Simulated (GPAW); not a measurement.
# Na2MoO4 (Fd-3m): the O K absorption edge, part 2 of 3

What does one-electron theory with a core hole give for the O K edge of Na2MoO4 (Fd-3m)?

GPAW 26.7.0; X-ray absorption from dipole matrix elements to empty bands, plane-wave PAW LDA.

So far. Step 2 (Ground state of the crystal): The mesh shows a gap of 4.38 eV, so the hole is first treated in a charged cell, without the excited electron. Step 3 (Spectrum without a core hole, O atom 7): Main maxima below 24 eV (height): 0.3 eV (2.81), 1.7 eV (2.43), 4.6 eV (0.86), 7.8 eV (1.62) and 14.5 eV (0.98). A K edge sees empty p states; the first features are O p mixed into the empty d states of the Mo neighbours, and the broad ones above probably into the cations' higher empty bands.

## 5. Spectrum with FCH, O atom 7

The holes are 6.4 Å apart. In GPAW the data set carries the hole's charge, so charge=0 means a charged cell and charge=-1 a neutral one. The excited electron is left out and a uniform background balances the charge. After the field has converged, empty bands are computed with the density fixed and the dipole matrix elements are summed.

The input, xas.py:

```python
import numpy as np
from ase import Atoms
from ase.parallel import parprint, paropen
from gpaw import GPAW, PW, FermiDirac, Mixer, MixerDif, setup_paths
from gpaw.test import gen
setup_paths.insert(0, '.')
gen('O', name='fch1s', xcname='LDA', corehole=(1, 0, 1), write_xml=True)
from gpaw.mpi import world
world.barrier()

atoms = Atoms('Mo2Na4O8',
    cell=[[0, 4.55443967, 4.55443967],
     [4.55443967, 0, 4.55443967],
     [4.55443967, 4.55443967, 0]],
    scaled_positions=[[0.75, 0.75, 0.75],
     [0.5, 0.5, 0.5],
     [0.125, 0.625, 0.125],
     [0.125, 0.125, 0.625],
     [0.625, 0.125, 0.125],
     [0.125, 0.125, 0.125],
     [0.86229, 0.86229, 0.41313],
     [0.38771, 0.83687, 0.38771],
     [0.86229, 0.86229, 0.86229],
     [0.83687, 0.38771, 0.38771],
     [0.86229, 0.41313, 0.86229],
     [0.38771, 0.38771, 0.83687],
     [0.41313, 0.86229, 0.86229],
     [0.38771, 0.38771, 0.38771]],
    pbc=True)
atoms.calc = calc = GPAW(legacy_gpaw=True, mode=PW(500, force_complex_dtype=True), xc='LDA', setups={6: 'fch1s'},
    kpts={'size': (4, 4, 4), 'gamma': True}, occupations=FermiDirac(0.02),
    charge=0, mixer=Mixer(0.1, 5, 50), maxiter=150,
    convergence={'density': 0.0001, 'eigenstates': 1e-6}, txt='scf.txt')
energy = atoms.get_potential_energy() + calc.get_reference_energy()
ef = calc.get_fermi_level()
out = dict(energy=energy, fermi=ef, forces=atoms.get_forces().tolist())
parprint(f'all-electron energy {energy:.4f} eV, Fermi level {ef:.4f} eV')
ev = np.array([[calc.get_eigenvalues(k, s) for k in range(len(calc.get_ibz_k_points()))] for s in range(calc.get_number_of_spins())])
out['homo'], out['lumo'], out['counts'] = ev[ev < ef].max(), ev[ev > ef].min(), sorted(set((ev < ef).sum((0, 2)).tolist()))
out['filled'] = (ev[:, 0] < ef).sum(1).tolist()

from ase.units import Ha
from gpaw.xas import dipole_matrix_elements
nb = int(calc.get_number_of_electrons() / 2) + 125
top, nb = nb, nb + 8 + nb // 12
nscf = calc.fixed_density(kpts={'size': (4, 4, 4), 'gamma': True}, nbands=nb,
    convergence={'bands': top, 'eigenstates': 5e-3}, maxiter=60, txt='nscf.txt')
cell = atoms.cell.array
ops = [cell.T @ U.T @ np.linalg.inv(cell.T) for U in nscf.wfs.kd.symmetry.op_scc]
filled = [52]  # bands filled in the ground state, by spin
E = np.arange(-6, 34, 0.1)
fwhm = np.interp(E, [4, 25], [0.9, 3.5])
Y, X, zero, highest = 0, 0, 1e9, 1e9
for spin in range(nscf.get_number_of_spins()):
    wfs = nscf.wfs
    mine = wfs.bd.get_slice()  # this rank's bands
    A = dipole_matrix_elements(wfs.setups[6])
    eps = np.zeros((wfs.kd.nibzkpts, nb))
    d = np.zeros((3, A.shape[1], wfs.kd.nibzkpts, nb), complex)
    for kpt in wfs.kpt_u:
        if kpt.s == spin and 6 in kpt.P_ani:
            eps[kpt.k, mine] = kpt.eps_n * Ha
            d[:, :, kpt.k, mine] = (kpt.weight * wfs.nspins / 2) ** 0.5 * np.inner(A, kpt.P_ani[6])
    world.sum(eps)
    world.sum(d)
    T = np.einsum('amkn,bmkn->abkn', d, d.conj()).real
    T = sum(np.einsum('ai,ijkn,bj->abkn', R, T, R) for R in ops) / len(ops)
    empty = np.ones_like(eps, bool) & (np.arange(nb) >= filled[spin])
    zero, highest = min(zero, eps[empty].min()), min(highest, eps[:, top - 1].min())
    lines = [(eps, T, empty)] if spin == 0 else lines + [(eps, T, empty)]
for eps, T, empty in lines:
    f = np.einsum('aakn->akn', T).reshape(3, -1)
    x = eps.ravel() - zero
    w = np.interp(x, E, fwhm) / 2.35482
    g = np.exp(-0.5 * ((E[:, None] - x) / w) ** 2) / (w * (2 * np.pi) ** 0.5)
    Y = Y + (f * empty.ravel()) @ g.T
    X = X + (f * ~empty.ravel()) @ g.T
out.update(E=E.round(2).tolist(), xas=Y.tolist(), xes=X.tolist(), zero=zero, valid=highest - zero, nk=len(eps), nb=nb)
for i in range(0, len(E), 10):
    parprint(f'{E[i]:7.2f}', *(f'{v:10.3e}' for v in Y[:, i]))
import json
with paropen('out.json', 'w') as f:
    json.dump(out, f)
```

Command:

```sh
> OMP_NUM_THREADS=1 mpirun -n 4 gpaw python xas.py
```

Numbers of over 12 decimals in the logs are rounded to 6 here.

Log:

```text
Input parameters:
  convergence: {density: 0.0001,
                eigenstates: 1e-06}
  kpts: {gamma: True,
         size: (4, 4, 4)}
  maxiter: 150
  mixer: {backend: pulay,
          beta: 0.1,
          method: separate,
          nmaxold: 5,
          weight: 50}
  mode: {ecut: 500.0,
         force_complex_dtype: True,
         name: pw}
  occupations: {fixmagmom: False,
                name: fermi-dirac,
                width: 0.02}
  setups: {6: fch1s}

Initialize ...

[... PAW data sets ...]

Reference energy: -253307.058074  # eV

Spin-paired calculation

[... convergence settings ...]
Symmetries present (total): 6
  [... symmetry matrices ...]

64 k-points: 4 x 4 x 4 Monkhorst-Pack grid + [1/8,1/8,1/8]
13 k-points in the irreducible part of the Brillouin zone
       k-points in crystal coordinates                weights
   0:     0.00000000    0.00000000    0.00000000          1/64
   1:     0.00000000    0.00000000    0.25000000          2/64
   2:     0.00000000    0.00000000    0.50000000          1/64
   3:     0.25000000    0.25000000   -0.25000000          6/64
   4:     0.25000000    0.25000000    0.00000000          6/64
   5:     0.25000000    0.25000000    0.25000000          6/64
   6:     0.25000000    0.25000000    0.50000000          6/64
   7:     0.50000000    0.25000000   -0.25000000          6/64
   8:     0.50000000    0.25000000    0.25000000          6/64
   9:     0.50000000    0.25000000    0.50000000         12/64
          ...
  12:     0.50000000    0.50000000    0.50000000          3/64

Wave functions: Plane wave expansion
  Cutoff energy: 500.000 eV
  Number of coefficients (min, max): 4788, 4813
  Pulay-stress correction: 0.000000 eV/Ang^3 (de/decut=0.000000)
  Using FFTW library
  Wavefunction extrapolation:
    Improved wavefunction reuse through dual PAW basis

Occupation numbers: Fermi-Dirac:
  width: 0.0200  # eV

Eigensolver
   Davidson(niter=2)

Densities:
  Coarse grid: 35*35*35 grid
  Fine grid: 70*70*70 grid
  Total Charge: 1.000000

Density mixing:
  Method: separate
  Backend: pulay
  Linear mixing parameter: 0.1
  old densities: 5
  Width of damping distribution: 1.1
  Damping of long wavelength oscillations: 50

[... Hamiltonian set-up ...]
Number of atoms: 14
Number of atomic orbitals: 86
Number of bands in calculation: 67
Number of valence electrons: 104
Bands to converge: occupied

... initialized

Initializing position-dependent things.

Density initialized from atomic densities
Creating initial wave functions:
  67 bands from LCAO basis set

                            O
                      O
                       O Mo

                O          O
                   O
                  Mo O

         Na    O

             Na
              Na
       Na

Atomic positions and initial magnetic moments

Positions:
   0 Mo     6.831660    6.831660    6.831660    ( 0.0000,  0.0000,  0.0000)
   1 Mo     4.554440    4.554440    4.554440    ( 0.0000,  0.0000,  0.0000)
   2 Na     3.415830    1.138610    3.415830    ( 0.0000,  0.0000,  0.0000)
   3 Na     3.415830    3.415830    1.138610    ( 0.0000,  0.0000,  0.0000)
   4 Na     1.138610    3.415830    3.415830    ( 0.0000,  0.0000,  0.0000)
   5 Na     1.138610    1.138610    1.138610    ( 0.0000,  0.0000,  0.0000)
   6 O      5.808823    5.808823    7.854496    ( 0.0000,  0.0000,  0.0000)
[...]
11 O      5.577276    5.577276    3.531604    ( 0.0000,  0.0000,  0.0000)
  12 O      7.854496    5.808823    5.808823    ( 0.0000,  0.0000,  0.0000)
  13 O      3.531604    3.531604    3.531604    ( 0.0000,  0.0000,  0.0000)

Unit cell:
           periodic     x           y           z      points  spacing
  1. axis:    yes    0.000000    4.554440    4.554440    35     0.1503
  2. axis:    yes    4.554440    0.000000    4.554440    35     0.1503
  3. axis:    yes    4.554440    4.554440    0.000000    35     0.1503

  Lengths:   6.440950   6.440950   6.440950
  Angles:   60.000000  60.000000  60.000000

Effective grid spacing dv^(1/3) = 0.1639

iter:   1  -151.305811
iter:   2  -136.775249   -0.57  -0.94
iter:   3  -126.823631   -0.26  -1.08
iter:   4  -126.988207   -1.64  -1.39
iter:   5  -125.479676   -1.51  -1.34
iter:   6  -125.067551   -1.75  -1.52
iter:   7  -124.974986   -2.32  -1.76
iter:   8  -124.952738   -2.85  -2.20
iter:   9  -124.947982c  -3.84  -2.51
iter:  10  -124.946431c  -4.65  -2.67
iter:  11  -124.944281c  -3.86  -2.76
iter:  12  -124.944213c  -5.20  -3.41
iter:  13  -124.944060c  -5.46  -3.51
iter:  14  -124.944055c  -5.96  -3.63
iter:  15  -124.944052c  -6.46c -3.81
iter:  16  -124.944050c  -6.75c -4.01c

Converged after 16 iterations.

Dipole moment: (-1.194848, -1.194848, -1.007336) |e|*Ang

Energy contributions relative to reference atoms: (reference = -253307.058074)

Kinetic:        +18.923065
Potential:      -59.369115
External:        +0.000000
XC:             -83.071306
Entropy (-ST):   -0.000000
Local:           -1.426695
SIC:             +0.000000
--------------------------
Free energy:   -124.944050
Extrapolated:  -124.944050

Showing only first 2 kpts
 Kpt  Band  Eigenvalues  Occupancy
  0    50      1.18688    2.00000
  0    51      1.18692    2.00000
  0    52      4.39793    0.00000
  0    53      4.39794    0.00000

  1    50      1.12630    2.00000
  1    51      1.12635    2.00000
  1    52      4.41360    0.00000
[...]
Fermi level: 2.39364

Gap: 3.152 eV
Transition (v -> c):
  (s=0, k=0, n=51, [0.00, 0.00, 0.00]) -> (s=0, k=10, n=52, [0.50, 0.50, 0.00])
Direct/indirect transitions are different
Direct gap: 3.211 eV
Transition at: (s=0, k=0, n=51, [0.00, 0.00, 0.00])

Forces in eV/Ang:
  0 Mo    3.29048    3.29048   -3.29048
  1 Mo    0.17859    0.17859   -0.17859
  2 Na   -0.45200    0.14026   -0.14026
  3 Na   -0.15479   -0.15479    0.15479
  4 Na    0.14026   -0.45200   -0.14026
  5 Na    0.14026    0.14026    0.45200
  6 O    -1.75827   -1.75827    1.75827
[...]
11 O    -0.47560   -0.47560    0.47560
 12 O    -1.34739    1.41558    1.34739
 13 O     0.32709    0.32709    0.27931
Scalar-relativistic atomic LDA calculation for O (Oxygen, Z=8)
Core hole in 1s state (1s occupation: 1.0)
300 radial gridpoints.
|------------------------------------------------|
|------------------------------------------------|
[... the atom generator's iteration count ...]

Energy contributions:
-------------------------
Kinetic:      +54.046737
XC:            -5.876031
Potential:   -102.458324
-------------------------
Total:        -54.287618

state      eigenvalue         ekin         rmax
-----------------------------------------------
1s^1.0 :   -21.731873    30.611423        0.127
2s^2.0 :    -1.594915     4.066245        0.801
2p^4.0 :    -1.067100     3.825706        0.682
-----------------------------------------------
(units: Bohr and Hartree)

Generating PAW setup
Kinetic energy of the core from tauc = 30.636371
Cutoffs:
rc(s)=1.300
rc(p)=1.130
rc(d)=1.170
rc(vbar)=1.300
rc(comp)=1.260
rc(nct)=1.300

Kinetic energy of the core states: 30.611423
Charge: 1.0
Core electrons: 1.0
Valence electrons: 6.0
Pseudo-core charge: 0.000198
Shape function alpha=6.299
Pseudo-electron charge 5.280306
state    eigenvalue         norm
--------------------------------
2s(2) :    -1.594915     1.065643
*s    :    -0.594915
2p(4) :    -1.067100     0.787205
*p    :    -0.067100
*d    :     0.000000
--------------------------------

Diagonalizing with gridspacing h=0.050

state   all-electron     PAW
-------------------------------
2s:      -1.594915    -1.596334
2p:      -1.067100    -1.073375
*d:                   -0.060686
*f:                   -0.013559
-------------------------------
all-electron energy -253432.0021 eV, Fermi level 2.3936 eV
[...]
31.00  4.186e-05  4.186e-05  4.186e-05
  32.00  4.077e-05  4.077e-05  4.077e-05
  33.00  4.034e-05  4.034e-05  4.034e-05
```

Run time: 1.7 min. Hardware: 4 MPI ranks of Intel Xeon 6975P-C (Granite Rapids), shared host; peak memory 0.46 GiB; 6.7 min of CPU time.

The O K spectrum, O atom 7, full core hole (charged cell) (energy from the lowest empty level; intensity scaled to a mean of 1 over the first 20 eV):

| E (eV) | intensity |
| --- | --- |
| -2.0 | 0.00 |
| -1.5 | 0.00 |
| -1.0 | 0.05 |
| -0.5 | 0.86 |
| 0.0 | 2.71 |
| 0.5 | 1.68 |
| 1.0 | 1.21 |
| 1.5 | 2.79 |
| 2.0 | 2.29 |
| 2.5 | 0.70 |
| 3.0 | 0.31 |
| 3.5 | 0.39 |
| 4.0 | 0.35 |
| 4.5 | 0.53 |
| 5.0 | 0.87 |
| 5.5 | 0.89 |
| 6.0 | 0.85 |
| 6.5 | 0.92 |
| 7.0 | 1.07 |
| 7.5 | 1.40 |
| 8.0 | 1.69 |
| 8.5 | 1.73 |
| 9.0 | 1.53 |
| 9.5 | 1.25 |
| 10.0 | 1.01 |
| 10.5 | 0.80 |
| 11.0 | 0.60 |
| 11.5 | 0.46 |
| 12.0 | 0.41 |
| 12.5 | 0.45 |
| 13.0 | 0.56 |
| 13.5 | 0.73 |
| 14.0 | 0.92 |
| 14.5 | 1.08 |
| 15.0 | 1.17 |
| 15.5 | 1.17 |
| 16.0 | 1.09 |
| 16.5 | 0.98 |
| 17.0 | 0.87 |
| 17.5 | 0.80 |
| 18.0 | 0.75 |
| 18.5 | 0.72 |
| 19.0 | 0.69 |
| 19.5 | 0.66 |
| 20.0 | 0.65 |
| 20.5 | 0.65 |
| 21.0 | 0.67 |
| 21.5 | 0.71 |
| 22.0 | 0.77 |
| 22.5 | 0.84 |
| 23.0 | 0.92 |
| 23.5 | 0.99 |
| 24.0 | 1.05 |
| 24.5 | 1.10 |
| 25.0 | 1.13 |
| 25.5 | 1.12 |
| 26.0 | 1.07 |
| 26.5 | 1.01 |
| 27.0 | 0.93 |
| 27.5 | 0.85 |
| 28.0 | 0.80 |
| 28.5 | 0.76 |
| 29.0 | 0.74 |
| 29.5 | 0.73 |
| 30.0 | 0.72 |
| 30.5 | 0.71 |
| 31.0 | 0.70 |
| 31.5 | 0.69 |
| 32.0 | 0.68 |

Main maxima below 24 eV (height): 0.1 eV (2.79), 1.7 eV (2.94), 8.3 eV (1.75) and 15.2 eV (1.18). 

The hole costs E(hole) − E(ground) = 530.32 eV, and the lowest empty level of the hole cell on the spectrum's mesh lies at 4.34 eV, which puts the zero at 534.66 eV. One term is added: -8.83 eV, since the hole is spin-paired here and a spin-polarised one costs that much less in the free atom (computed apart). The photon energy is then 525.83 eV. The functional and the charged cell's background leave an error in such absolute values: in the free atom LDA prices this hole 4.1 eV below PBE (computed apart), and PBE is itself good to a few eV.

## 6. Excitation energy, O atom 7

With the excited electron kept in the cell the system stays neutral, and the energy difference is an excitation energy by itself. In a small cell that electron takes up a good share of the lowest empty band, or all of one, which shifts the value from the true onset.

Changed against the first core-hole run: core hole to XCH, with the smearing that suits a partly filled band.

The input, scf.py:

```python
import numpy as np
from ase import Atoms
from ase.parallel import parprint, paropen
from gpaw import GPAW, PW, FermiDirac, Mixer, MixerDif, setup_paths
from gpaw.test import gen
setup_paths.insert(0, '.')
gen('O', name='fch1s', xcname='LDA', corehole=(1, 0, 1), write_xml=True)
from gpaw.mpi import world
world.barrier()

atoms = Atoms('Mo2Na4O8',
    cell=[[0, 4.55443967, 4.55443967],
     [4.55443967, 0, 4.55443967],
     [4.55443967, 4.55443967, 0]],
    scaled_positions=[[0.75, 0.75, 0.75],
     [0.5, 0.5, 0.5],
     [0.125, 0.625, 0.125],
     [0.125, 0.125, 0.625],
     [0.625, 0.125, 0.125],
     [0.125, 0.125, 0.125],
     [0.86229, 0.86229, 0.41313],
     [0.38771, 0.83687, 0.38771],
     [0.86229, 0.86229, 0.86229],
     [0.83687, 0.38771, 0.38771],
     [0.86229, 0.41313, 0.86229],
     [0.38771, 0.38771, 0.83687],
     [0.41313, 0.86229, 0.86229],
     [0.38771, 0.38771, 0.38771]],
    pbc=True)
atoms.calc = calc = GPAW(legacy_gpaw=True, mode=PW(500, force_complex_dtype=True), xc='LDA', setups={6: 'fch1s'},
    kpts={'size': (4, 4, 4), 'gamma': True}, occupations=FermiDirac(0.04),
    charge=-1, mixer=Mixer(0.1, 5, 50), maxiter=150,
    convergence={'density': 0.0001, 'eigenstates': 1e-6}, txt='scf.txt')
energy = atoms.get_potential_energy() + calc.get_reference_energy()
ef = calc.get_fermi_level()
out = dict(energy=energy, fermi=ef, forces=atoms.get_forces().tolist())
parprint(f'all-electron energy {energy:.4f} eV, Fermi level {ef:.4f} eV')
ev = np.array([[calc.get_eigenvalues(k, s) for k in range(len(calc.get_ibz_k_points()))] for s in range(calc.get_number_of_spins())])
out['homo'], out['lumo'], out['counts'] = ev[ev < ef].max(), ev[ev > ef].min(), sorted(set((ev < ef).sum((0, 2)).tolist()))
out['filled'] = (ev[:, 0] < ef).sum(1).tolist()
import json
with paropen('out.json', 'w') as f:
    json.dump(out, f)
```

Command:

```sh
> OMP_NUM_THREADS=1 mpirun -n 4 gpaw python scf.py
```

Log:

```text
Input parameters:
  charge: -1
  convergence: {density: 0.0001,
                eigenstates: 1e-06}
  kpts: {gamma: True,
         size: (4, 4, 4)}
  maxiter: 150
  mixer: {backend: pulay,
          beta: 0.1,
          method: separate,
          nmaxold: 5,
          weight: 50}
  mode: {ecut: 500.0,
         force_complex_dtype: True,
         name: pw}
  occupations: {fixmagmom: False,
[...]
2s(2) :    -1.594915     1.065643
*s    :    -0.594915
2p(4) :    -1.067100     0.787205
*p    :    -0.067100
*d    :     0.000000
--------------------------------

Diagonalizing with gridspacing h=0.050

state   all-electron     PAW
-------------------------------
2s:      -1.594915    -1.596334
2p:      -1.067100    -1.073375
*d:                   -0.060686
*f:                   -0.013559
-------------------------------
all-electron energy -253426.9990 eV, Fermi level 5.4809 eV
[key lines of the parts left out:]
Converged after 20 iterations.
Dipole moment: (-2.057605, -2.057605, -1.803901) |e|*Ang
Free energy:   -119.977482
Fermi level: 5.48095
```

It took 50 s on 4 MPI ranks; peak memory 0.32 GiB; 3.4 min of CPU time.

The total-energy difference is 535.33 eV. With the free-atom term of -8.83 eV for this edge, the photon energy is 526.50 eV.

(Part 2 of 3 ends here.)

[Banner, clock and machine lines of the logs are left out without a mark of their own.]

[Logs are printed without paths, hosts, clocks, repeated set-up lines and the standing remarks that a program may print on its own settings, such as how far it seeks lower states.]

[Hosts, paths, dates, database ids (printed as entryN), source tags and the programs' standing remarks are cut or masked in the printed files.]

[Lists of maxima count a maximum above −3 eV only where it reaches 4 % of the highest in the window and stands out from its surroundings by 2 % of it (1.5 % where it reaches 55 %); shoulders and weaker maxima are passed over, and of the rest the first, up to two pre-edge ones and the few strongest are named.]
